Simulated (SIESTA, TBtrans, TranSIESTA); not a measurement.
# Mo chain with an N atom bridging one bond (relaxed at zero bias, lead layers held): electron transport, part 2 of 3

Wanted: T(E) and the current-voltage curve of Mo chain with an N atom bridging one bond (relaxed at zero bias, lead layers held). The current runs along the third cell vector; the first and last atoms are layers of the leads.

SIESTA 5.4.2, TranSIESTA 5.4.2 and TBtrans 5.4.2; LDA, numerical atomic orbitals (DZP), PseudoDojo norm-conserving files converted to PSML; Green functions with half-infinite leads (the session's first sound run).

So far, conductance (G₀): step 5 (transmission at zero bias, case first run) 1.50. Also open channels of the lead: step 5 6.00.

## Step 7: Transmission and current under bias, case first run, bias 0.25 V

This step: LDA, numerical atomic orbitals (DZP), PseudoDojo norm-conserving files converted to PSML; open system by non-equilibrium Green functions (TBtrans 5.4.2).

The transmission is formed anew from the Hamiltonian under bias, and the current is its integral weighted by the difference of the leads' Fermi functions.

Input file TBT.fdf:

```
TS.Voltage 0.25 eV
%block TBT.k
  1 0 0 0.0
  0 1 0 0.0
  0 0 1 0.0
%endblock TBT.k
%block TBT.Contour.line
  from -2.0125 eV to 2.0125 eV
  delta 0.025 eV
  method mid-rule
%endblock TBT.Contour.line
TBT.T.Bulk true
TBT.DOS.Gf true
TBT.T.Eig 3
TBT.Elecs.Eta 0.0001 eV
TBT.DOS.A true
TBT.Current.Orb true
%include DEV.fdf
```

Started as:

```console
$ OMP_NUM_THREADS=1 mpirun -n 4 tbtrans TBT.fdf > main.tbt0.25.out
```

Wall time 2.9 s (4 MPI ranks of Arm Neoverse V1, shared host); peak memory 0.18 GiB.

Numbers from this step:

```
transmission at the Fermi level : 1.365
current                         : 2.80e-5 A, both spins
```

One spin; bias 0.25 V. The transmission by energy, zero at the mean Fermi level:

energy (eV), transmission and a bar from the least value:
```
   -2.000       0.78 #####
   -1.800       0.39 
   -1.600       0.44 #
   -1.400       1.09 ########
   -1.200       1.13 #########
   -1.000       1.37 ###########
   -0.800       1.15 #########
   -0.675       1.66 ###############
   -0.600       1.14 #########
   -0.400       1.07 ########
   -0.200       1.13 #########
    0.000       1.36 ###########
    0.200       2.25 ######################
    0.400       1.86 #################
    0.600       2.48 ########################
    0.750       2.97 ##############################
    0.800       2.93 ##############################
    1.000       2.34 #######################
    1.200       1.58 ##############
    1.275       2.17 #####################
    1.400       1.50 #############
    1.525       1.83 #################
    1.600       1.33 ###########
    1.800       0.89 ######
    2.000       0.67 ###
```

The current is 28.0 μA for both spins, so I/V is 1.44 G0. TBtrans prints one spin, half of that. By hand: Landauer's sum over the window from -0.125 to 0.125 eV: T at five even points is 1.19, 1.26, 1.36, 1.56, 1.92, Simpson's rule gives a mean of 1.42, and I ≈ 77.48 µS × 1.42 × 0.25 V = 27.6 μA, with sharp Fermi edges.

## Step 8: The open system under bias, case first run, bias 0.5 V

This step: LDA, numerical atomic orbitals (DZP), PseudoDojo norm-conserving files converted to PSML; open system by non-equilibrium Green functions (TranSIESTA 5.4.2).

The bias moves on to 0.5 V from the last converged density.

Input file DEV.fdf:

```
SystemLabel DEV
NumberOfAtoms 13
NumberOfSpecies 2
%block ChemicalSpeciesLabel
  1 42 Mo
  2 7 N
%endblock ChemicalSpeciesLabel
LatticeConstant 1.0 Ang
%block LatticeVectors
  9.000000 0.000000 0.000000
  0.000000 9.000000 0.000000
  0.000000 0.000000 27.200000
%endblock LatticeVectors
AtomicCoordinatesFormat Ang
%block AtomicCoordinatesAndAtomicSpecies
  4.500000 4.500000 1.125000 1
  4.500000 4.500000 3.375000 1
  4.500000 4.500000 5.625000 1
  4.500000 4.500000 7.875000 1
  4.254955 4.500002 9.896245 1
  4.499049 4.499999 12.540724 1
  6.069697 4.500001 13.600246 2
  4.499148 4.500001 14.662863 1
  4.255381 4.500001 17.303120 1
  4.500000 4.500000 19.325000 1
  4.500000 4.500000 21.575000 1
  4.500000 4.500000 23.825000 1
  4.500000 4.500000 26.075000 1
%endblock AtomicCoordinatesAndAtomicSpecies
XC.Functional LDA
XC.Authors PW92
PAO.BasisSize DZP
PAO.EnergyShift 0.01 Ry
PAO.SplitNorm 0.15
Mesh.Cutoff 300 Ry
ElectronicTemperature 300 K
Spin non-polarized
MaxSCFIterations 120
SCF.MustConverge true
SCF.DM.Tolerance 0.002
SCF.H.Tolerance 0.03 eV
TS.SCF.DM.Tolerance 0.0001
TS.SCF.H.Tolerance 3.675e-04 Ry
SCF.Mixer.Method Pulay
SCF.Mixer.Weight 0.1
SCF.Mixer.History 4
WriteMullikenPop 1
%block kgrid.MonkhorstPack
  1 0 0 0.0
  0 1 0 0.0
  0 0 6 0.0
%endblock kgrid.MonkhorstPack
%block TS.Elecs
  Left
  Right
%endblock TS.Elecs
%block TS.Elec.Left
  HS ELEC.TSHS
  DM-init bulk
  chemical-potential Left
  semi-inf-direction -A3
  electrode-position 1
  bulk true
  Eta 0.0001 eV
  Out-of-core true
  tbt.Out-of-core false
%endblock TS.Elec.Left
%block TS.Elec.Right
  HS ELEC.TSHS
  DM-init bulk
  chemical-potential Right
  semi-inf-direction +A3
  electrode-position end -1
  bulk true
  Eta 0.0001 eV
  Out-of-core true
  tbt.Out-of-core false
%endblock TS.Elec.Right
%block TS.ChemPots
  Left
  Right
%endblock TS.ChemPots
%block TS.ChemPot.Left
  mu V/2
  contour.eq
    begin
      C-Left
      T-Left
    end
%endblock TS.ChemPot.Left
%block TS.Contour.C-Left
  part circle
  from -80.0 eV + V/2 to -10 kT + V/2
  points 40
  method g-legendre
%endblock TS.Contour.C-Left
%block TS.Contour.T-Left
  part tail
  from prev to inf
  points 10
  method g-fermi
%endblock TS.Contour.T-Left
%block TS.ChemPot.Right
  mu -V/2
  contour.eq
    begin
      C-Right
      T-Right
    end
%endblock TS.ChemPot.Right
%block TS.Contour.C-Right
  part circle
  from -80.0 eV - V/2 to -10 kT - V/2
  points 40
  method g-legendre
%endblock TS.Contour.C-Right
%block TS.Contour.T-Right
  part tail
  from prev to inf
  points 10
  method g-fermi
%endblock TS.Contour.T-Right
TS.Elecs.Neglect.Principal true
TS.Contours.Eq.Pole 2.5 eV
%block TS.Contours.nEq
  neq
%endblock TS.Contours.nEq
%block TS.Contour.nEq.neq
  part line
  from -|V|/2 - 5 kT to |V|/2 + 5 kT
  delta 0.02 eV
  method mid-rule
%endblock TS.Contour.nEq.neq
SaveElectrostaticPotential true
DM.UseSaveDM true
SolutionMethod transiesta
TS.Voltage 0.5 eV
TS.SCF.dQ.Converge false
TS.Contours.nEq.Eta 0.005 eV
```

Started as:

```console
$ OMP_NUM_THREADS=1 mpirun -n 4 siesta DEV.fdf > main.scf0.5.out
```

The job ended after 17 s (4 MPI ranks; peak memory 1 GiB).

Electrostatic, mean over the points within 1.5 Å of the atoms' projections. Table of potential energy less that at 0 V, bias 0.5 V by z:

| z (Å) | potential energy less that at 0 V, bias 0.5 V (eV) |
| --- | --- |
| 0 | 0.250 |
| 1 | 0.242 |
| 2 | 0.235 |
| 3 | 0.227 |
| 4 | 0.221 |
| 5 | 0.215 |
| 6 | 0.212 |
| 7 | 0.215 |
| 8 | 0.237 |
| 9 | 0.201 |
| 10 | 0.227 |
| 11 | 0.133 |
| 12 | 0.120 |
| 13 | 0.0927 |
| 14 | 0.0894 |
| 15 | 0.0654 |
| 16 | -0.0973 |
| 17 | -0.211 |
| 18 | -0.204 |
| 19 | -0.236 |
| 20 | -0.225 |
| 21 | -0.215 |
| 22 | -0.216 |
| 23 | -0.220 |
| 24 | -0.227 |
| 25 | -0.235 |
| 26 | -0.242 |
| 27 | -0.250 |

The open region is not held to a fixed charge; it ends 0.048 electron over neutrality, which can shift levels.

## Step 9: Transmission and current under bias, case first run, bias 0.5 V

This step: LDA, numerical atomic orbitals (DZP), PseudoDojo norm-conserving files converted to PSML; open system by non-equilibrium Green functions (TBtrans 5.4.2).

Edit TBT.fdf of step 7 so:

```diff
@@ -1,2 +1,2 @@
-TS.Voltage 0.25 eV
+TS.Voltage 0.5 eV
 %block TBT.k
```

Started as:

```console
$ OMP_NUM_THREADS=1 mpirun -n 4 tbtrans TBT.fdf > main.tbt0.5.out
```

Run time: 2.9 s. Hardware: 4 MPI ranks; peak memory 0.19 GiB.

One spin; bias 0.5 V. Table of transmission by energy, zero at the mean Fermi level:

| energy (eV) | transmission |
| --- | --- |
| -2.000 | 0.878 |
| -1.800 | 0.494 |
| -1.600 | 0.570 |
| -1.400 | 0.619 |
| -1.200 | 1.16 |
| -1.000 | 1.45 |
| -0.950 | 1.61 |
| -0.800 | 1.12 |
| -0.600 | 1.12 |
| -0.550 | 1.80 |
| -0.400 | 1.07 |
| -0.200 | 1.10 |
| 0.000 | 1.26 |
| 0.200 | 1.91 |
| 0.275 | 2.30 |
| 0.400 | 1.92 |
| 0.600 | 2.32 |
| 0.800 | 3.06 |
| 0.825 | 3.07 |
| 1.000 | 2.51 |
| 1.175 | 2.45 |
| 1.200 | 2.35 |
| 1.400 | 1.53 |
| 1.600 | 0.647 |
| 1.800 | 0.905 |
| 2.000 | 0.544 |

The current is 53.7 μA for both spins, so I/V is 1.39 G0. TBtrans prints one spin, half of that. By hand: Landauer's sum over the window from -0.25 to 0.25 eV: T at five even points is 1.08, 1.14, 1.26, 1.53, 2.24, Simpson's rule gives a mean of 1.38, and I ≈ 77.48 µS × 1.38 × 0.5 V = 53.3 μA, with sharp Fermi edges.

## Step 10: Self-consistent junction under bias, case first run, bias 0.75 V

This step: LDA, numerical atomic orbitals (DZP), PseudoDojo norm-conserving files converted to PSML; open system by non-equilibrium Green functions (TranSIESTA 5.4.2).

The bias moves on to 0.75 V from the last converged density.

Edit DEV.fdf of step 8 so:

```diff
@@ -136,3 +136,3 @@
 SolutionMethod transiesta
-TS.Voltage 0.5 eV
+TS.Voltage 0.75 eV
 TS.SCF.dQ.Converge false
```

Started as:

```console
$ OMP_NUM_THREADS=1 mpirun -n 4 siesta DEV.fdf > main.scf0.75.out
```

It took 17 s on 4 MPI ranks; peak memory 1 GiB.

The potential energy less that at 0 V, bias 0.75 V oscillates, so the rows of the table below give means over windows of 1 Å about each position, cut where the curve ends. Its maxima inside the range that stand out by 2 % of the span (Å: eV): 7.9: 0.355, 9.7: 0.349, 12.5: 0.235, 14.4: 0.187, 18.3: -0.291, 21.5: -0.322. Its minima: 6.4: 0.316, 8.9: 0.298, 11.4: 0.184, 13.5: 0.122, 17.5: -0.348, 19.3: -0.370.

Electrostatic, mean over the points within 1.5 Å of the atoms' projections. Table of potential energy less that at 0 V, bias 0.75 V by z; means over each step:

| z (Å) | potential energy less that at 0 V, bias 0.75 V (eV) |
| --- | --- |
| 0 | 0.372 |
| 1 | 0.363 |
| 2 | 0.352 |
| 3 | 0.341 |
| 4 | 0.330 |
| 5 | 0.322 |
| 6 | 0.316 |
| 7 | 0.323 |
| 8 | 0.345 |
| 9 | 0.312 |
| 10 | 0.327 |
| 11 | 0.213 |
| 12 | 0.205 |
| 13 | 0.170 |
| 14 | 0.155 |
| 15 | 0.112 |
| 16 | -0.129 |
| 17 | -0.302 |
| 18 | -0.313 |
| 19 | -0.347 |
| 20 | -0.342 |
| 21 | -0.324 |
| 22 | -0.323 |
| 23 | -0.330 |
| 24 | -0.340 |
| 25 | -0.352 |
| 26 | -0.363 |
| 27 | -0.373 |

The open region is not held to a fixed charge; it ends 0.049 electron over neutrality, which can shift levels.

## Step 11: Transmission and current under bias, case first run, bias 0.75 V

This step: LDA, numerical atomic orbitals (DZP), PseudoDojo norm-conserving files converted to PSML; open system by non-equilibrium Green functions (TBtrans 5.4.2).

Edit TBT.fdf of step 9 so:

```diff
@@ -1,2 +1,2 @@
-TS.Voltage 0.5 eV
+TS.Voltage 0.75 eV
 %block TBT.k
```

Started as:

```console
$ OMP_NUM_THREADS=1 mpirun -n 4 tbtrans TBT.fdf > main.tbt0.75.out
```

It took 2.9 s on 4 MPI ranks; peak memory 0.19 GiB.

One spin; bias 0.75 V. Table of transmission by energy, zero at the mean Fermi level:

energy (eV), transmission and a bar from the least value:
```
   -2.000       1.01 #####
   -1.900       0.77 ##
   -1.800       0.70 ##
   -1.700       0.68 #
   -1.600       0.67 #
   -1.500       0.67 #
   -1.400       0.67 #
   -1.300       0.65 #
   -1.200       1.17 #######
   -1.150       1.57 ###########
   -1.100       1.37 #########
   -1.000       1.24 ########
   -0.900       1.57 ###########
   -0.875       1.59 ###########
   -0.800       1.17 #######
   -0.700       1.06 ######
   -0.600       1.04 #####
   -0.500       1.08 ######
   -0.425       2.14 ##################
   -0.400       1.04 #####
   -0.300       1.06 ######
   -0.200       1.08 ######
   -0.100       1.12 ######
    0.000       1.19 #######
    0.100       1.31 ########
    0.200       1.53 ###########
    0.300       2.04 ################
    0.375       2.35 ####################
    0.400       2.29 ###################
    0.500       2.05 #################
    0.600       2.21 ##################
    0.700       2.58 ######################
    0.800       3.02 ###########################
    0.900       3.25 ##############################
    1.000       2.46 #####################
    1.100       2.52 ######################
    1.200       2.28 ###################
    1.300       1.92 ###############
    1.400       1.60 ############
    1.500       1.33 #########
    1.600       1.11 ######
    1.700       0.86 ###
    1.800       0.64 #
    1.900       0.56 
    2.000       0.58
```

The current is 79.3 μA for both spins, so I/V is 1.36 G0. TBtrans prints one spin, half of that.

## Step 12: Transmission and current under bias, case first run, bias 1 V

The self-consistent run for this step, of the same form as before, is left out; it ended after 17 cycles with 0.047 electron out of balance.

Edit TBT.fdf of step 11 so:

```diff
@@ -1,2 +1,2 @@
-TS.Voltage 0.75 eV
+TS.Voltage 1.0 eV
 %block TBT.k
```

Started as:

```console
$ OMP_NUM_THREADS=1 mpirun -n 4 tbtrans TBT.fdf > main.tbt1.out
```

The job ended after 2.9 s (4 MPI ranks; peak memory 0.19 GiB).

One spin; bias 1 V. Table of transmission by energy, zero at the mean Fermi level:

| energy (eV) | transmission |
| --- | --- |
| -2.000 | 1.45 |
| -1.800 | 0.868 |
| -1.600 | 0.763 |
| -1.400 | 0.740 |
| -1.200 | 0.721 |
| -1.000 | 1.16 |
| -0.825 | 1.61 |
| -0.800 | 1.44 |
| -0.600 | 1.01 |
| -0.400 | 1.08 |
| -0.325 | 1.85 |
| -0.200 | 1.05 |
| 0.000 | 1.14 |
| 0.200 | 1.38 |
| 0.400 | 2.20 |
| 0.600 | 2.25 |
| 0.800 | 3.08 |
| 0.825 | 3.29 |
| 1.000 | 2.37 |
| 1.100 | 2.43 |
| 1.200 | 2.29 |
| 1.400 | 1.67 |
| 1.600 | 1.08 |
| 1.800 | 0.545 |
| 1.875 | 0.754 |
| 2.000 | 0.627 |

The current is 107 μA for both spins, so I/V is 1.38 G0. TBtrans prints one spin, half of that.

## Step 13: Transmission and current under bias, case first run, bias 1.25 V

The self-consistent run for this step, of the same form as before, is left out; it ended after 19 cycles with 0.046 electron out of balance.

Edit TBT.fdf of step 12 so:

```diff
@@ -1,2 +1,2 @@
-TS.Voltage 1.0 eV
+TS.Voltage 1.25 eV
 %block TBT.k
```

Started as:

```console
$ OMP_NUM_THREADS=1 mpirun -n 4 tbtrans TBT.fdf > main.tbt1.25.out
```

The job ended after 2.9 s (4 MPI ranks; peak memory 0.2 GiB).

One spin; bias 1.25 V. The transmission by energy, zero at the mean Fermi level:

| energy (eV) | transmission |
| --- | --- |
| -2.000 | 1.46 |
| -1.950 | 1.59 |
| -1.900 | 1.41 |
| -1.800 | 1.05 |
| -1.700 | 0.904 |
| -1.600 | 0.851 |
| -1.500 | 0.830 |
| -1.400 | 1.18 |
| -1.300 | 0.867 |
| -1.200 | 0.752 |
| -1.100 | 0.564 |
| -1.000 | 0.526 |
| -0.900 | 1.05 |
| -0.800 | 1.55 |
| -0.775 | 1.57 |
| -0.700 | 1.08 |
| -0.600 | 0.993 |
| -0.500 | 0.981 |
| -0.400 | 0.998 |
| -0.300 | 1.07 |
| -0.200 | 2.13 |
| -0.100 | 1.05 |
| 0.000 | 1.11 |
| 0.100 | 1.19 |
| 0.200 | 1.31 |
| 0.300 | 1.49 |
| 0.400 | 1.85 |
| 0.500 | 2.46 |
| 0.600 | 2.50 |
| 0.700 | 2.83 |
| 0.800 | 1.94 |
| 0.900 | 2.23 |
| 1.000 | 2.43 |
| 1.075 | 2.46 |
| 1.100 | 2.45 |
| 1.200 | 2.35 |
| 1.300 | 2.08 |
| 1.400 | 1.75 |
| 1.500 | 1.30 |
| 1.600 | 0.660 |
| 1.700 | 0.616 |
| 1.800 | 0.613 |
| 1.900 | 0.655 |
| 2.000 | 0.762 |

The current is 136 μA for both spins, so I/V is 1.40 G0. TBtrans prints one spin, half of that.

## Step 14: Transmission and current under bias, case first run, bias 1.5 V

The self-consistent run for this step, of the same form as before, is left out; it ended after 35 cycles with 0.041 electron out of balance.

Edit TBT.fdf of step 13 so:

```diff
@@ -1,2 +1,2 @@
-TS.Voltage 1.25 eV
+TS.Voltage 1.5 eV
 %block TBT.k
```

Started as:

```console
$ OMP_NUM_THREADS=1 mpirun -n 4 tbtrans TBT.fdf > main.tbt1.5.out
```

Elapsed: 3 s, on 4 MPI ranks; peak memory 0.2 GiB.

One spin; bias 1.5 V. The transmission by energy, zero at the mean Fermi level:

energy (eV), transmission and a bar from the least value:
```
   -2.000       1.19 ###########
   -1.900       1.65 #################
   -1.800       1.24 ############
   -1.700       1.00 ########
   -1.600       0.90 #######
   -1.500       1.03 #########
   -1.400       0.93 #######
   -1.300       0.87 ######
   -1.200       0.80 #####
   -1.100       0.66 ###
   -1.000       0.42 
   -0.900       0.45 
   -0.800       1.56 ################
   -0.700       1.02 ########
   -0.600       0.98 ########
   -0.500       0.97 ########
   -0.400       0.98 ########
   -0.300       1.01 ########
   -0.200       1.08 #########
   -0.100       1.64 #################
   -0.075       1.71 ##################
    0.000       1.07 #########
    0.100       1.15 ##########
    0.200       1.24 ############
    0.300       1.38 #############
    0.400       1.62 #################
    0.500       2.11 ########################
    0.575       2.50 #############################
    0.600       2.20 #########################
    0.650       2.37 ###########################
    0.700       2.08 #######################
    0.800       1.91 #####################
    0.900       2.12 ########################
    1.000       2.36 ###########################
    1.100       2.50 #############################
    1.175       2.55 ##############################
    1.200       2.55 ##############################
    1.300       2.36 ###########################
    1.400       1.09 #########
    1.500       0.84 ######
    1.600       0.73 ####
    1.700       0.68 ####
    1.800       0.67 ####
    1.900       0.71 ####
    2.000       0.79 #####
```

The current is 158 μA for both spins, so I/V is 1.36 G0. TBtrans prints one spin, half of that.

## Step 15: Current against voltage, case first run

This step: LDA, numerical atomic orbitals (DZP), PseudoDojo norm-conserving files converted to PSML; open system by non-equilibrium Green functions (SIESTA post-processed).

The currents of all voltages are gathered, beside the estimate that a fixed zero-bias T(E) would give.

Current through one cell, both spins against bias:

| bias (V) | self-consistent (μA) | from the zero-bias transmission (μA) |
| --- | --- | --- |
| 0.000 | 0 | 0 |
| 0.250 | 28.0 | 30.2 |
| 0.500 | 53.7 | 61.1 |
| 0.750 | 79.3 | 89.4 |
| 1.000 | 107 | 119 |
| 1.250 | 136 | 154 |
| 1.500 | 158 | 193 |

## Step 16: The open system under bias, case bias reversed, bias -0.25 V

This step: LDA, numerical atomic orbitals (DZP), PseudoDojo norm-conserving files converted to PSML; open system by non-equilibrium Green functions (TranSIESTA 5.4.2).

The bias is reversed, starting again from a zero-bias density: -0.25 V.

Edit DEV.fdf of step 10 so:

```diff
@@ -136,3 +136,3 @@
 SolutionMethod transiesta
-TS.Voltage 0.75 eV
+TS.Voltage -0.25 eV
 TS.SCF.dQ.Converge false
```

Started as:

```console
$ OMP_NUM_THREADS=1 mpirun -n 4 siesta DEV.fdf > reverse.scf-0.25.out
```

It took 15 s on 4 MPI ranks; peak memory 1.1 GiB.

Electrostatic, mean over the points within 1.5 Å of the atoms' projections. Potential energy less that at 0 V, bias -0.25 V against z:

z (Å), potential energy less that at 0 V, bias -0.25 V (eV) and a bar from the least value:
```
        0     -0.125 
        1     -0.121 
        2     -0.117 #
        3     -0.114 #
        4     -0.110 ##
        5     -0.108 ##
        6     -0.107 ##
        7     -0.110 ##
        8     -0.122 
        9     -0.098 ###
       10     -0.116 #
       11     -0.064 #######
       12      0.001 ###############
       13      0.035 ###################
       14      0.024 ##################
       15      0.052 #####################
       16      0.059 ######################
       17      0.105 ############################
       18      0.102 ###########################
       19      0.115 #############################
       20      0.110 ############################
       21      0.106 ############################
       22      0.108 ############################
       23      0.110 ############################
       24      0.114 #############################
       25      0.117 #############################
       26      0.121 ##############################
       27      0.125 ##############################
```

The open region is not held to a fixed charge; it ends 0.046 electron over neutrality, which can shift levels.

## Step 17: Transmission and current under bias, case bias reversed, bias -0.25 V

This step: LDA, numerical atomic orbitals (DZP), PseudoDojo norm-conserving files converted to PSML; open system by non-equilibrium Green functions (TBtrans 5.4.2).

Edit TBT.fdf of step 14 so:

```diff
@@ -1,2 +1,2 @@
-TS.Voltage 1.5 eV
+TS.Voltage -0.25 eV
 %block TBT.k
```

Started as:

```console
$ OMP_NUM_THREADS=1 mpirun -n 4 tbtrans TBT.fdf > reverse.tbt-0.25.out
```

It took 2.9 s on 4 MPI ranks; peak memory 0.21 GiB.

One spin; bias -0.25 V. Transmission against energy, zero at the mean Fermi level:

| energy (eV) | transmission |
| --- | --- |
| -2.000 | 0.784 |
| -1.800 | 0.385 |
| -1.600 | 0.448 |
| -1.400 | 1.08 |
| -1.200 | 1.13 |
| -1.000 | 1.38 |
| -0.800 | 1.15 |
| -0.675 | 1.63 |
| -0.600 | 1.14 |
| -0.400 | 1.07 |
| -0.200 | 1.13 |
| 0.000 | 1.36 |
| 0.200 | 2.26 |
| 0.400 | 1.86 |
| 0.600 | 2.48 |
| 0.750 | 2.98 |
| 0.800 | 2.94 |
| 1.000 | 2.34 |
| 1.200 | 1.59 |
| 1.275 | 2.17 |
| 1.400 | 1.50 |
| 1.525 | 1.83 |
| 1.600 | 1.33 |
| 1.800 | 0.889 |
| 2.000 | 0.668 |

The current is -27.9 μA for both spins, so I/V is 1.44 G0. TBtrans prints one spin, half of that. By hand: Landauer's sum over the window from -0.125 to 0.125 eV: T at five even points is 1.18, 1.25, 1.36, 1.55, 1.90, Simpson's rule gives a mean of 1.42, and I ≈ 77.48 µS × 1.42 × -0.25 V = -27.5 μA, with sharp Fermi edges.

(Part 2 of 3 ends here.)

[Logs are printed without paths, hosts, clocks, repeated set-up lines and the standing remarks that a program may print on its own settings, such as how far it seeks lower states.]

[Hosts, paths, dates, database ids (printed as entryN), source tags and the programs' standing remarks are cut or masked in the printed files.]
